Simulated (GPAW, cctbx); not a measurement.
## K2ZnAsI6: deformation density and structure factors from DFT

Question: by how much does bonding change the X-ray structure factors of K2ZnAsI6, and what does a routine refinement make of it?

The start was made by putting kin elements into a known structure type; the compound need not exist, or be stable, in this form. All numbers below are calculated.

### 1. Find the equilibrium geometry

The density hangs on the geometry, so cell and atoms are relaxed first, with the symmetry held. The cutoff is set higher than for the density because stress converges slowly with plane waves.

Settings: GPAW 26.7.0, PBE, 570 eV, 2×2×2 k-points, Fermi–Dirac width 0.05 eV, BFGS to 0.03 eV/Å.

```text
cell
1.0
     0.000000000    5.921500000    5.921500000
     5.921500000    0.000000000    5.921500000
     5.921500000    5.921500000    0.000000000
I As Zn K
6 1 1 2
Direct
0.764500000 0.764500000 0.235500000
0.764500000 0.235500000 0.764500000
0.235500000 0.764500000 0.235500000
0.235500000 0.764500000 0.764500000
0.235500000 0.235500000 0.764500000
0.764500000 0.235500000 0.235500000
0.000000000 0.000000000 0.000000000
0.500000000 0.500000000 0.500000000
0.250000000 0.250000000 0.250000000
0.750000000 0.750000000 0.750000000
```

```console
$ OMP_NUM_THREADS=1 mpirun -n 4 gpaw python run.py > gpaw.log
```

```text
BFGS:    0      -23.980256        0.962971
BFGS:    1      -24.055689        0.857090
BFGS:    2      -24.370239        0.180226
BFGS:    3      -24.379700        0.200323
...
BFGS:    7      -24.413783        0.123586
BFGS:    8      -24.422729        0.059013
BFGS:    9      -24.424173        0.006989
cell  8.2564 8.2564 8.2564  60.00 60.00 60.00
volume 397.979 A^3, largest force 0.007 eV/A, largest stress 0.02 GPa
```

After 9 steps the volume has changed by -4.2 % and the energy by -0.444 eV; the largest stress left is 0.02 GPa. It took 2.2 min on 4 cores of Intel(R) Xeon(R) Platinum 8488C (Sapphire Rapids) (shared host), peak memory 1.2 GiB.

Relaxed structure: Fm-3m (no. 225), a = 11.6763 Å, b = 11.6763 Å, c = 11.6763 Å, α = 90.00°, β = 90.00°, γ = 90.00°.

```csv
atom,mult.,x,y,z
I1,24,0,0,0.7510
As1,4,0,0,0
Zn1,4,1/2,0,0
K1,8,1/4,3/4,3/4
```

### 2. Density and charge transfer

X-rays see the whole electron density, so the PAW density is rebuilt with its core regions. Subtracting spherical free atoms from the same code cancels the cores and leaves the deformation density Δρ, the part due to bonding.

Settings: PBE, 450 eV, 3×3×3 k-points, Fermi–Dirac width 0.05 eV; primitive cell of 10 atoms.

```console
$ OMP_NUM_THREADS=1 mpirun -n 4 gpaw python run.py > gpaw.log
```

```text
|iter:   1|       0s |  -24.715529 | +0.38 |       |
|iter:   2|       1s |  -24.639558 | -0.53 | -1.32 |
|iter:   3|       2s |  -24.159849 | -0.91 | -1.37 |
...
|iter:  14|      12s |  -24.111848c| -6.75 | -6.47c|
|iter:  15|      13s |  -24.111848c| -6.95 | -6.74c|
|iter:  16|      14s |  -24.111848c| -8.27c| -6.91c|
```

```text
grid (84, 84, 84)  electrons 419.000  moved by bonding 1.478 e
deformation density beyond 0.5 A of the nuclei: max 0.043, min -0.053 e/A^3
atom        x       y       z   Voronoi charge  moment
I 1    0.7510  0.7510  0.2490     -0.154       0.00
I 2    0.7510  0.2490  0.7510     -0.154       0.00
I 3    0.2490  0.7510  0.2490     -0.154       0.00
I 4    0.2490  0.7510  0.7510     -0.154       0.00
I 5    0.2490  0.2490  0.7510     -0.154       0.00
I 6    0.7510  0.2490  0.2490     -0.154       0.00
As7    0.0000  0.0000  0.0000      0.176       0.00
Zn8    0.5000  0.5000  0.5000      0.213       0.00
K 9    0.2500  0.2500  0.2500      0.267       0.00
K 10   0.7500  0.7500  0.7500      0.267       0.00
mean inner potential of superposed free atoms 11.506 V
total magnetic moment 0.000 muB
```

Deformation density in a plane through the shortest contact of the I atom at the origin, in 0.01 e/Å³ (clipped at ±99); x from -1.6 to 4.5 Å, y from 2.4 down to -2.4 Å:

```text
  1   0   0   0   0   0   0   0   1   1  -2   0  -2   0   1   1
  0   0   0   0   0   0   0   0   0   0  -2  -3  -2   0   0   0
  0   0   0   1   1   1   0   0   0   0   2   3   2   1   0   0
  0   0   1   2   2   1   0   0   0   0   1   3   2   0   0   0
  0   0   0   1   3   1   0   1   0  -2  -2  -1  -2  -2   0   1
  1   1  -3  -1   .  -1  -3   2   2  -2  -2   .  -1  -2   1   2
  2   1  -4   .   .   .  -4   2   3   0   .   .   .  -1   3   3
  1   1  -3  -1   .  -2  -3   2   2  -2  -2   .  -1  -2   1   2
  0   0   0   1   3   1   0   1   0  -2  -2  -1  -2  -2   0   1
  0   0   1   2   2   1   0   0   0   0   1   3   2   0   0   0
  0   0   0   1   1   1   0   0   0   1   2   3   2   1   0   0
  0   0   0   0   0   0   0   0   0   0  -2  -3  -2   0   0   0
  1   0   0   0   0   0   0   0   1   0  -2   0  -2   0   1   1
```

Atoms in or within 0.15 Å of the plane: I (0.0, 0.0), As (2.9, 0.0) Å. Dots mark points within about 0.45 Å of a nucleus; large values next to them are atomic features.

I gains most (-0.15 e) and K loses most (+0.27 e), as electronegativity suggests. Such charges fall far short of formal ones, since overlapping free atoms already put density on their neighbours. Along the shortest contact from the I atom at the map's origin, I–As at 2.91 Å, Δρ is +0.04 e/Å³ at the midpoint: little piles up between the atoms. At the midpoints of other shortest contacts it is +0.02 (I–Zn, 2.93 Å) e/Å³. Point values carry grid noise of about 0.01 e/Å³. The run needed 16 iterations, 27 s.

### 3. From the density to structure factors

The Fourier components of Δρ, added to those of the free atoms, give the static X-ray structure factors; the Mott–Bethe relation turns them into the Fourier components V of the potential that fast electrons feel.

```text
static structure factors of the conventional cell: F in electrons, V (Mott-Bethe) in volts
   h  k  l      d  |F| table  |F| free   |F| DFT   change   |V| free  |V| DFT  change %
   1  1  1  6.7413    18.814    18.691    18.830    0.139     0.202    0.183     -9.0
   0  2  0  5.8382   501.069   500.944   501.150    0.206     2.266    2.246     -0.9
   0  2  2  4.1282    25.808    25.770    28.029    2.259     0.287    0.397     38.7
   1  3  1  3.5205     6.556     6.615     6.859    0.244     0.094    0.086     -9.3
   2  2  2  3.3707  1003.752  1004.325  1006.155    1.830     5.482    5.422     -1.1
   0  4  0  2.9191  1389.247  1389.888  1389.930    0.042     7.016    7.015     -0.0
   1  3  3  2.6787     3.222     2.926     2.767   -0.159     0.025    0.022    -13.2
   0  4  2  2.6109   435.752   435.785   435.471   -0.314     1.729    1.736      0.4
   2  4  2  2.3834    27.260    27.770    26.837   -0.933     0.126    0.111    -12.1
   3  3  3  2.2471    11.453    11.053    11.029   -0.024     0.024    0.024      1.4
   1  5  1  2.2471    22.453    22.877    23.014    0.137     0.121    0.119     -1.6
   0  4  4  2.0641  1243.842  1243.971  1242.890   -1.080     5.296    5.310      0.3
   1  5  3  1.9737    13.716    14.142    14.112   -0.030     0.068    0.069      0.5
   2  4  4  1.9461   400.296   399.733   399.211   -0.522     1.352    1.358      0.4
```

The largest X-ray change is +2.26 e on 022, 8.8 % of |F|. For electrons V goes as (Z − F)/g², so a change of F counts against Z − F, which is small at low angle and wherever the atoms' terms cancel: |V| of 022 moves by +38.7 % (0.29 to 0.40 V) against +8.8 % in |F|. The last three rows still change by up to 1.08 e; the table stops while the angles are still low. The tabulated Hartree–Fock atoms differ from the free DFT atoms by up to 0.64 e, so the choice of reference atom matters too.

### 4. Refining ordinary atoms against data with bonding

Routine crystallography fits spherical atoms. To see the bias, intensities are simulated from tabulated atoms plus the DFT change ΔF, so that bonding alone can misfit (18196 reflections of the full sphere, merged to the counts below, to 0.45 Å, 0.5 % proportional noise plus counting noise, assumed isotropic U as listed, Δρ smeared by the mean U) and refined with cctbx over different ranges.

| range | data | R1 | GooF | U I1 (true 0.0058) | U As1 (true 0.0069) | U Zn1 (true 0.0072) | U K1 (true 0.0084) | largest shift (Å) | Δρ max, min (e/Å³) |
| --- | --- | --- | --- | --- | --- | --- | --- | --- | --- |
| all data | 515 | 0.0037 | 1.02 | 0.0058 | 0.0069 | 0.0072 | 0.0084 | 0.0000 | 0.28, -0.30 |
| low resolution, d > 0.84 | 99 | 0.0023 | 1.05 | 0.0058 | 0.0069 | 0.0071 | 0.0084 | 0.0000 | 0.06, -0.11 |
| high order, d < 0.75 | 384 | 0.0048 | 1.01 | 0.0058 | 0.0069 | 0.0072 | 0.0084 | 0.0000 | 0.27, -0.33 |
| occupancies free, d > 0.7 | 162 | 0.0026 | 1.04 | 0.0058 | 0.0070 | 0.0073 | 0.0085 | 0.0000 | 0.10, -0.15 |

With all data GooF is 1.02, so at this noise the bonding hardly shows; the top residual peak lies 0.00 Å from As and 2.91 Å from I, on the atom. No U is off by more than 3 s.u. at low resolution. With I1 held at 1 and the scale free, the other occupancies refine to As1 1.000(0.002), Zn1 1.002(0.002) and K1 1.002(0.002), within three s.u. of full.

### 5. Answer

Bonding moves 1.48 e in the primitive cell of K2ZnAsI6 and changes the structure factors of the conventional cell in the table above by at most 2.26 e (022, 8.8 %), and among reflections above 2 % of the strongest by up to 0.2 % (222). The shortest bond, I–As, has Δρ = +0.04 e/Å³ at its midpoint. With all data GooF is 1.02, so at this noise the bonding hardly shows. Limits: static density, frozen cores, no spin–orbit coupling.

[Outputs are excerpts: Python notices, other lines and further rows are left out; steps that failed or that the build refused (PBEsol, TPSS) are not shown.]

[Logs are printed without paths, hosts, clocks, repeated set-up lines and the standing remarks that a program may print on its own settings, such as how far it seeks lower states.]
